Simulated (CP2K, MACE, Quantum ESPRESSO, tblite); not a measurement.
# Predicting plane-wave site energies from CP2K double zeta, PBE+D3(BJ): a vacancy of C in graphene/h-BP/graphene sandwich (62 atoms)

The cell holds 62 atoms: 48 C, 7 B and 7 P. Cell: a = 8.507 Å, b = 8.507 Å, c = 20.910 Å, α = 90.0°, β = 90.0°, γ = 120.0°. 12 cells of graphene (a = 2.46 Å, strained -0.17 %) and 7 cells of h-BP (a = 3.21 Å, +0.17 %) on one hexagonal cell, twist 10.89 deg; facing planes 3.49, 3.42 Å apart; 14 Å of vacuum; displaced by a Gaussian of 0.01 Å. Then the atoms were relaxed with MACE MPA-0 medium in the fixed cell. Regions: layer 1, 24 atoms (24 C); layer 2, 14 atoms (7 B and 7 P); layer 3, 24 atoms (24 C). Vacuum lies along c.

Calculated with Quantum ESPRESSO 7.5: PBE+D3(BJ); plane waves, SSSP efficiency, 45/360 Ry; k-points Γ. The cheaper level is PBE+D3(BJ); DZVP-MOLOPT-SR, GTH-PBE potentials, 450 Ry; k-points Γ. Each row is one cell with a vacancy of C, relaxed with MACE MPA-0 medium; both levels solve the same cells, and energies are counted from site C48 at each level.

| energy from CP2K double zeta, PBE+D3(BJ) (eV) | energy from plane waves (eV) | site |
| --- | --- | --- |
| 0.000 | 0 | C48 |
| 0.010 | 0.009946 | C59 |
| 0.021 | ? | ? |
| 0.025 | 0.02602 | C61 |
| 0.032 | 0.03316 | C13 |

Task: Fit a straight line to the rows given and interpolate to the withheld row.

Worked fit:

Take u as the energy from CP2K double zeta, PBE+D3(BJ) and v as that from plane waves.

```
   u (eV)      v (eV)
        0           0
0.0101860  0.00994600
0.0251730   0.0260160
0.0317200   0.0331560
```

With n = 4: mean u = 0.0167698, mean v = 0.0172795, Σ(u − ū)² = 6.187e-4, Σ(u − ū)(v − v̄) = 6.488e-4. Slope b = 6.488e-4 / 6.187e-4 = 1.0487; intercept a = v̄ − b ū = -3.070e-4.

At the withheld site u = 0.02140, and v = a + b u.

Prediction at 0.021: 0.02214 eV. The run gave 0.02139 eV, so the fit is high by 7.5e-4 eV (3.5 % of the value).

The slope of 1.0 says that CP2K double zeta, PBE+D3(BJ) spreads the sites about as widely as plane waves do. Taken as it stands, without the line, its value misses the withheld site by 1.2e-5 eV. Among the rows given, the largest miss of the fit is at 0.010, by 4.3e-4 eV (1.3 % of the range of the table).

Limits: Few sites, one cell. The geometries are those of MACE MPA-0 medium, not of DFT.

Measured cost of this study's runs, whether or not they are used above, on shared hosts:

| program | run | level | formula | atoms | k-mesh | basis | hardware | runs | wall time |
| --- | --- | --- | --- | --- | --- | --- | --- | --- | --- |
| Quantum ESPRESSO's pw.x | SCF | PBE+D3(BJ) | B7P7C48 | 62 | 1×1×1 | – | 2 MPI ranks of Arm Neoverse V1 | 1 | 3.3 min |
| Quantum ESPRESSO's pw.x | SCF | PBE+D3(BJ) | B7P7C47 | 61 | 1×1×1 | – | 2 MPI ranks of Arm Neoverse V1 | 5 | 4.4 to 5 min each |

[Logs are printed without paths, hosts, clocks, repeated set-up lines and the standing remarks that a program may print on its own settings, such as how far it seeks lower states.]

[Hosts, paths, dates, database ids (printed as entryN), source tags and the programs' standing remarks are cut or masked in the printed files.]
